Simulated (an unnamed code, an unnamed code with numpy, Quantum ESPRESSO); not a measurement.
# PbF2 (invented, CdI2 type): band edges in two programs, part 4 of 4

Aim: do two plane-wave programs agree on the gap, masses and deformation potentials of PbF2 (invented, CdI2 type)?

Quantum ESPRESSO 7.5 and the unnamed code; DFT PBE, scalar-relativistic, plane waves, SSSP efficiency pseudopotentials (the session's first sound run).

So far, hole density-of-states mass at 300 K (m_e): step 5 (transport from the interpolated bands, Quantum ESPRESSO) 8.47.

## Step 9: Bands over the whole zone, the unnamed code

This step: DFT PBE, scalar-relativistic, plane waves, PAW (unnamed code).

The input, input.yaml:

```yaml
crystal:
  lattice:
    - [3.9828090935, 0.0, 0.0]
    - [-1.9914045468, 3.4492138534, 0.0]
    - [0.0, 0.0, 5.080068683]
  atoms:
    - { symbol: Pb, position: [0.0, 0.0, 0.0] }
    - { symbol: F, position: [0.3333333333, 0.6666666667, 0.1970314101] }
    - { symbol: F, position: [0.6666666667, 0.3333333333, 0.8029685899] }
kpoints:
  mp_grid: { grid: [6, 6, 4] }
  band_path:
    path:
      - [[0.0, 0.0, 0.0], [0.5, 0.0, 0.0], [0.33333333, 0.33333333, 0.0], [0.0, 0.0, 0.0], [0.0, 0.0, 0.5], [0.5, 0.0, 0.5], [0.33333333, 0.33333333, 0.5], [0.0, 0.0, 0.5]]
      - [[0.5, 0.0, 0.5], [0.5, 0.0, 0.0]]
      - [[0.33333333, 0.33333333, 0.5], [0.33333333, 0.33333333, 0.0]]
    npoints: 8
hamiltonian:
  xc: pbe
scf:
  occupations: { method: gaussian, width: 0.01 }
  n_extra_bands: 9
output:
  eigenvalues: true
  boltztrap: { nscf_kmesh: [18, 18, 12] }
checkpoint:
  read: start.run
  write: ck
  compress: false
  write_wavefunctions: false
  write_every: 100000
```

Launch:

```sh
$ dft run input.yaml --threads 4 --pin off --max-ram 9216MiB --backend cpu --events-out ev --progress --plain --runs-dir out
```

Numbers of over 12 decimals in the logs are rounded to 6 here.

The program printed:

```text
Warning: checkpoint.read: basis.xc_grid differs: saved 2, current 1 (points along each axis for each point of the dense box; where the key is left out runs that use forces, runs that use the stress, dielectric runs by a finite field, finite-displacement phonons, runs of phonons.displacement_patterns under a GGA or a meta-GGA, phonons by method: dfpt, dielectric runs by the response, runs on support functions, runs on [...]
[...]
--- Band table (eV; the first three rows and the last of 24) ---
  k-point 0: bands = [... 10 lower, -0.0456, -0.0456, 0.4751, 0.5221, 6.2721, 9.6274, 9.6274, 9.8699, ... 5 higher]
  k-point 1: bands = [... 10 lower, -0.0306, -0.0306, 0.2283, 0.8155, 5.6396, 9.6468, 9.6468, 11.2385, ... 5 higher]
  k-point 2: bands = [... 10 lower, -0.0176, -0.0176, 0.1228, 0.9733, 5.1670, 9.6668, 9.6668, 13.2356, ... 5 higher]
  k-point 23: bands = [... 10 lower, -0.4359, 0.4882, 0.4882, 2.1299, 7.0788, 8.3910, 8.3910, 12.1483, ... 5 higher]
[key lines of the parts left out:]
SCF converged after 2 iterations
Free energy (F): -13524.303543 eV
Fermi energy:    3.648449 eV
```

It took 6.1 s on 4 threads of Arm Neoverse V1, shared host; peak memory 0.52 GiB; 22 s of CPU time.

Numbers from this step:

| Property | Result |
| --- | --- |
| free energy | -13524.3035 eV |
| energy per atom | -4508.1012 eV |
| gap on the ground-state mesh | 3.037 eV |
| direct gap on the ground-state mesh | 4.194 eV |

Electronic bands along the path, in eV, zero at the Fermi level of the run; v1 is the highest filled band, c1 the lowest empty one:

| point | v4 | v3 | v2 | v1 | c1 | c2 | c3 | c4 |
| --- | --- | --- | --- | --- | --- | --- | --- | --- |
| Γ | -3.69 | -3.69 | -3.17 | -3.13 | 2.62 | 5.98 | 5.98 | 6.22 |
| halfway | -3.65 | -3.45 | -3.17 | -2.31 | 3.32 | 4.13 | 6.22 | 7.27 |
| M | -3.58 | -3.36 | -3.24 | -1.68 | 3.02 | 4.51 | 6.44 | 7.70 |
| halfway | -3.75 | -3.35 | -3.24 | -1.61 | 3.47 | 4.53 | 5.63 | 8.04 |
| K | -3.95 | -3.28 | -3.28 | -1.54 | 4.48 | 4.48 | 4.52 | 8.32 |
| halfway | -3.65 | -3.49 | -3.17 | -2.13 | 3.60 | 3.92 | 6.04 | 7.44 |
| Γ | -3.69 | -3.69 | -3.17 | -3.13 | 2.62 | 5.98 | 5.98 | 6.22 |
| halfway | -3.68 | -3.68 | -3.42 | -2.83 | 1.99 | 6.00 | 6.00 | 7.59 |
| A | -3.67 | -3.67 | -3.53 | -2.67 | 1.52 | 6.02 | 6.02 | 9.59 |
| halfway | -3.53 | -3.48 | -3.32 | -2.23 | 2.21 | 4.62 | 6.26 | 8.90 |
| L | -3.45 | -3.42 | -3.30 | -1.70 | 2.74 | 4.13 | 6.46 | 7.59 |
| halfway | -3.83 | -3.22 | -3.22 | -1.62 | 3.08 | 4.22 | 5.78 | 7.81 |
| H | -4.08 | -3.16 | -3.16 | -1.52 | 3.43 | 4.74 | 4.74 | 8.50 |
| halfway | -3.73 | -3.33 | -3.29 | -2.10 | 2.43 | 4.47 | 6.10 | 8.72 |
| A | -3.67 | -3.67 | -3.53 | -2.67 | 1.52 | 6.02 | 6.02 | 9.59 |
| jump to L | -3.45 | -3.42 | -3.30 | -1.70 | 2.74 | 4.13 | 6.46 | 7.59 |
| halfway | -3.53 | -3.39 | -3.25 | -1.69 | 2.94 | 4.13 | 6.45 | 8.08 |
| M | -3.58 | -3.36 | -3.24 | -1.68 | 3.02 | 4.51 | 6.44 | 7.70 |
| jump to H | -4.08 | -3.16 | -3.16 | -1.52 | 3.43 | 4.74 | 4.74 | 8.50 |
| halfway | -4.02 | -3.22 | -3.22 | -1.53 | 3.87 | 4.60 | 4.60 | 9.03 |
| K | -3.95 | -3.28 | -3.28 | -1.54 | 4.48 | 4.48 | 4.52 | 8.32 |

The electronic bands as a text plot (rows in eV, shown from -4.8 to 6.2 only):

```
    6.0 |+++     +     +++++++++++++++     +     ++++++
    5.5 |+        +   +     +       +       +   +   +
    5.1 | +        + +     +         +       + +   +
    4.6 |  +   +++++++                +      +++  +        ++++++
    4.1 |   +++    ++++++++            ++++++   ++     ++++    +
    3.7 |         +   ++++                                  +++
    3.2 |  +++++++        +                 +++++         ++
    2.8 |++                +++          ++++     +     +++
    2.3 |                     ++      ++          ++
    1.8 |                       ++  ++              +
    1.4 |                         ++                 ++
    0.9 |
    0.5 |
    0.0 |
   -0.5 |
   -0.9 |
   -1.4 |         ****                      ****            *****
   -1.9 |    *****    ***              *****    **     *****
   -2.3 |   *            **          **           ***
   -2.8 | **               *  *******                **
   -3.2 |************************   ****************** **********
   -3.7 |*********** *******************  **    ******* ****
   -4.2 | ***       *  ******       ****    ****  ****      *****
   -4.6 |    *************            *************    **********
         Γ      M   K        Γ    A      L    H      A|L  M|H   K
```

On this path the gap is indirect, 3.04 eV, with the valence top at H and the conduction bottom at A. The least direct gap is 4.19 eV.

## Step 10: Effective masses, the unnamed code

input.yaml, the sections that differ from step 9:

```yaml
kpoints:
  mp_grid: { grid: [6, 6, 4] }
output:
  eigenvalues: true
  eigenstates:
    kpoints:
      - [0.0, 0.0, -0.5]
      - [0.00507107, -0.002535535, -0.5]
      - [0.0, 0.004391675, -0.5]
      - [0.0, 0.0, -0.493531856]
      - [0.003585788, 0.00131249, -0.5]
      - [0.003585788, -0.004898278, -0.5]
      - [0.003585788, -0.001792894, -0.495426331]
      - [0.003585788, -0.001792894, -0.504573669]
      [... 98 more points cut here ...]
# crystal, hamiltonian, scf, checkpoint: as in step 9
```

The program printed:

```text
[...]
Crystal: 3 atoms, lattice volume = 69.788 Å³
Basis set: ecut = 420 eV, 1397 PW (Γ)
Bands: 23, of which v1, the nominal top of the filled ones, is band 14 counted from 1 (13 counted from 0)
Symmetry: 12 space group operations
[...]
k-points: 24 of 144
[...]
--- Band table (eV; the first three rows and the last of 24) ---
  k-point 0: bands = [... 10 lower, -0.0456, -0.0456, 0.4751, 0.5221, 6.2721, 9.6274, 9.6274, 9.8699, ... 5 higher]
  k-point 1: bands = [... 10 lower, -0.0306, -0.0306, 0.2283, 0.8155, 5.6396, 9.6468, 9.6468, 11.2385, ... 5 higher]
  k-point 2: bands = [... 10 lower, -0.0176, -0.0176, 0.1228, 0.9733, 5.1670, 9.6668, 9.6668, 13.2356, ... 5 higher]
  k-point 23: bands = [... 10 lower, -0.4359, 0.4882, 0.4882, 2.1299, 7.0788, 8.3910, 8.3910, 12.1483, ... 5 higher]
[key lines of the parts left out:]
SCF converged after 2 iterations
Free energy (F): -13524.303543 eV
Fermi energy:    3.648449 eV
```

It took 1.8 s on 4 threads; peak memory 0.34 GiB.

This step gave:

```yaml
gap: 3.037 eV
least_direct_gap_at_the_extrema: 4.194 eV
```

Principal masses from central differences at 0.008 and 0.03 1/Å; none where several bands meet, where no mass tensor could be fitted or where the gap at the point is too small for a parabola. Band extrema:

| band | point | k1 | k2 | k3 | valleys in the zone | degeneracy | E - E_VBM (eV) | direct gap there (eV) | m1 (m_e) | m2 (m_e) | m3 (m_e) | DOS mass of one valley (m_e) | conductivity mass (m_e) | non-parabolicity (1/eV) |
| --- | --- | --- | --- | --- | --- | --- | --- | --- | --- | --- | --- | --- | --- | --- |
| conduction | A | 0 | 0 | -0.5 | 1 | 1 | 3.037 | 4.194 | 0.69 | 0.906 | 0.906 | 0.827 | 0.82 | - |
| valence | H | 0.3333 | 0.3333 | -0.5 | 2 | 1 | 0 | 4.949 | - | - | - | - | - | - |

Cartesian directions of the cell. Directional masses, by row:

| band | point | branch from the edge | offset from the edge (eV) | m along 100 (m_e) | m along 010 (m_e) | m along 001 (m_e) | m along 110 (m_e) | m along 101 (m_e) | m along 011 (m_e) | m along 111 (m_e) |
| --- | --- | --- | --- | --- | --- | --- | --- | --- | --- | --- |
| conduction | A | 1 | 0 | 0.906 | 0.906 | 0.69 | 0.906 | 0.783 | 0.783 | 0.82 |
| valence | H | 1 | 0 | 1.95 | 1.95 | - | 1.95 | 3.91 | 3.92 | 2.9 |

The refined gap is 3.037 eV, within a few meV of the value on the ground-state mesh. Spin–orbit coupling is left out, and with these heavy atoms it can move the edges and change the masses.

## Step 11: Transport from the interpolated bands, the unnamed code

This step: DFT PBE, scalar-relativistic, plane waves, PAW (unnamed code with numpy post-processing).

Numbers from this step:

```yaml
hole_density_of_states_mass_at_300_k: 8.51 m_e, all valleys
electron_density_of_states_mass_at_300_k: 0.837 m_e, all valleys; rough where light
gap_used: 3.037 eV
```

Mean of the diagonal. Table of Seebeck coefficient by n-type doping:

| n-type doping (cm^-3) | 300 K (μV/K) | 600 K (μV/K) | 900 K (μV/K) |
| --- | --- | --- | --- |
| 1.0e17 | -668 | -759 | -812 |
| 1.0e18 | -470 | -560 | -614 |
| 3.0e18 | -376 | -466 | -519 |
| 1.0e19 | -275 | -363 | -416 |
| 3.0e19 | -188 | -272 | -323 |
| 1.0e20 | -107 | -177 | -225 |
| 3.0e20 | -56 | -105 | -144 |
| 1.0e21 | -26.2 | -51.8 | -76.1 |

Mean of the diagonal. Seebeck coefficient against p-type doping:

| p-type doping (cm^-3) | 300 K (μV/K) | 600 K (μV/K) | 900 K (μV/K) |
| --- | --- | --- | --- |
| 1.0e17 | 922 | 1014 | 1056 |
| 1.0e18 | 723 | 816 | 858 |
| 3.0e18 | 629 | 721 | 763 |
| 1.0e19 | 525 | 618 | 659 |
| 3.0e19 | 430 | 523 | 565 |
| 1.0e20 | 327 | 420 | 461 |
| 3.0e20 | 234 | 328 | 367 |
| 1.0e21 | 140 | 231 | 265 |

Settings: bands on 18×18×12 points, 2235 star functions (5 a point), sums on 96×96×63; no shift of the gap.

The thermal density-of-states mass of electrons, 0.84 mₑ, agrees with 0.83 mₑ from the curvature and the valley count.

## Step 12: Deformation potentials, the unnamed code

Numbers from this step:

```yaml
modulus_for_uniform_scaling_voigt: 20.5 GPa
conduction_volume_potential: -2.423 eV, from the deepest semicore band
valence_volume_potential: -3.053 eV, from the deepest semicore band
longitudinal_constants: 68.5, 68.5, 2 GPa, along x, y and z of the run's Cartesian frame, ions relaxed
effective_acoustic_potentials: 3.12, 3.17 eV, electrons and holes, as the scattering model takes them: the volume part, with a shear part where a uniaxial potential or b and d were obtained; below cubic symmetry the r.m.s. over the strain directions that were run, each counted once
bulk_modulus: 1.9 GPa
volume_deformation_potential_of_the_gap: 0.629 eV, dE_gap/dlnV
```

Central differences at +-0.005; hydro per unit volume strain; mean over a degenerate set; potential at the nuclei: smooth potential under a Gaussian of 0.2 Å, mean over atoms; neither reference gives absolute potentials. Deformation, by row:

| strain | band | point | kx (Å⁻¹) | ky (Å⁻¹) | kz (Å⁻¹) | dE/d(strain), from the electrostatic potential at the nuclei (eV) | the same from the deepest semicore band (eV) | lowest branch less the mean (eV) | highest branch less the mean (eV) |
| --- | --- | --- | --- | --- | --- | --- | --- | --- | --- |
| hydro | conduction | A | 0 | 0 | -0.618 | -1.245 | -2.423 | - | - |
| hydro | valence | H | -1.052 | 0 | -0.618 | -1.874 | -3.053 | - | - |
| xx | conduction | A | 0 | 0 | -0.618 | -2.489 | -4.232 | - | - |
| xx | valence | H | -1.052 | 0 | -0.618 | -2.734 | -4.477 | - | - |
| zz | conduction | A | 0 | 0 | -0.618 | 1.273 | 1.269 | - | - |
| zz | valence | H | -1.052 | 0 | -0.618 | -0.135 | -0.14 | - | - |

One per cent more volume, by uniform scaling, moves the gap of 3.04 eV by +6 meV.

## Step 13: Zone-centre phonons and dielectric response, the unnamed code

The force constants come from the linear response of the density to a displacement.

This step: DFT PBE, scalar-relativistic, plane waves, PAW (unnamed code).

input.yaml, the sections that differ from step 10:

```yaml
scf:
  occupations: { method: fixed }
output:
  eigenvalues: true
phonons:
  method: dfpt
  dielectric: true
  rigid_motions: translations
# crystal, kpoints, hamiltonian: as in step 10
# checkpoint: removed
```

The program printed:

```text
[...]
Crystal: 3 atoms, lattice volume = 69.788 Å³
Basis set: ecut = 420 eV, 1397 PW (Γ), exchange–correlation on 54×54×72 points (8 copies of the dense FFT grid, shifted against one another)
Bands: 18, of which v1, the nominal top of the filled ones, is band 14 counted from 1 (13 counted from 0)
Symmetry: 12 space group operations
k-points: 47 of 144 (irreducible under 2 space group operations, time reversal used)
[...]
optical modes at Γ + LO–TO along q̂ = [1.0000, 0.0000, 0.0000]:
      ω (cm⁻¹)  modes    IR ((D/Å)²/amu)
[...]
optical modes at Γ + LO–TO along q̂ = [0.0000, 1.0000, 0.0000]:
      ω (cm⁻¹)  modes    IR ((D/Å)²/amu)
[...]
optical modes at Γ + LO–TO along q̂ = [0.0000, 0.0000, 1.0000]:
      ω (cm⁻¹)  modes    IR ((D/Å)²/amu)
         83.31      2            19.3301
        225.21      1             0.0000
        225.60      1             1.4351
        232.36      2             0.0000
[key lines of the parts left out:]
SCF converged after 8 iterations
Free energy (F): -13524.303370 eV
Fermi energy:    2.129819 eV
```

The job ended after 15 s (4 threads; peak memory 0.53 GiB; 56 s of CPU time).

Numbers from this step:

```yaml
free_energy: -13524.3034 eV
energy_per_atom: -4508.1011 eV
vbm_k: 0.3333, 0.3333, -0.5
cbm_k: 0, 0, -0.5
point_group: -3m
```

ε∞:

```
3.01 0.00 0.00
0.00 3.01 0.00
0.00 0.00 2.02
```

ε₀ (ions relaxed, fixed cell):

```
45.56  0.00  0.00
 0.00 45.56  0.00
 0.00  0.00  3.52
```

Born charge (rows field, columns displacement) (e), principal values of the symmetric part by kind of site:

| atom | atoms with these values | low | middle | high | mean |
| --- | --- | --- | --- | --- | --- |
| Pb1 | 1 | 1.41 | 3.67 | 3.67 | 2.92 |
| F2 | 2 | -1.83 | -1.83 | -0.71 | -1.46 |

In full for Pb1:

```
3.67 0.00 0.00
0.00 3.67 0.00
0.00 0.00 1.41
```

The ions raise the dielectric constant from 2.68 to 31.6, as means over the axes. At Γ itself the modes leave out the LO-TO term; with it the longitudinal polar modes lie above their transverse partners.

## Step 14: Outcome

- gap: 3.04 (Quantum ESPRESSO), 3.04 (unnamed code) eV
- electron conductivity mass: 0.819 (Quantum ESPRESSO), 0.82 (unnamed code) mₑ
- Seebeck, n-type 1e19 cm⁻³, 300 K: -275 (Quantum ESPRESSO), -275 (unnamed code) µV/K
- Seebeck, p-type 1e19 cm⁻³, 300 K: 525 (Quantum ESPRESSO), 525 (unnamed code) µV/K
- volume deformation potential of the gap: 0.618 (Quantum ESPRESSO), 0.629 (unnamed code) eV
- bulk modulus: 1.7 (Quantum ESPRESSO), 1.9 (unnamed code) GPa
- ε∞: 2.68 (Quantum ESPRESSO), 2.68 (unnamed code)
- static dielectric constant: 26.3 (Quantum ESPRESSO), 31.6 (unnamed code)

The gaps differ by 7 meV. Among the quantities of the table that exceed 0.2 in their units, and the masses, the largest relative difference is in the static dielectric constant (17 %), and the median over these 8 is 0.1 %. The programs use different potentials, which explains part of the differences. Potentials of a single edge depend on each program's reference level, so only differences of edges are ranked here. The runs shown took, of CPU time, 84 s in the unnamed code, on shared hosts. The structure was relaxed in Quantum ESPRESSO beforehand. The strained runs behind the potentials are not shown. Semilocal functionals usually give gaps that are too small, and light masses that are too light along with them. Spin–orbit coupling is left out, which can shift and split bands of the heavier elements. The structure was built on a prototype and is not known to exist; its stability against other structures was not tested. Heavy hole masses rest on level differences of a few meV, which the changing plane-wave count disturbs at this cutoff; they can be off by a quarter.

[Launcher and loader lines and one remark on files are left out of these logs.]

[Logs are printed without paths, hosts, clocks, repeated set-up lines and the standing remarks that a program may print on its own settings, such as how far it seeks lower states.]

[Hosts, paths, dates, database ids (printed as entryN), source tags and the programs' standing remarks are cut or masked in the printed files.]
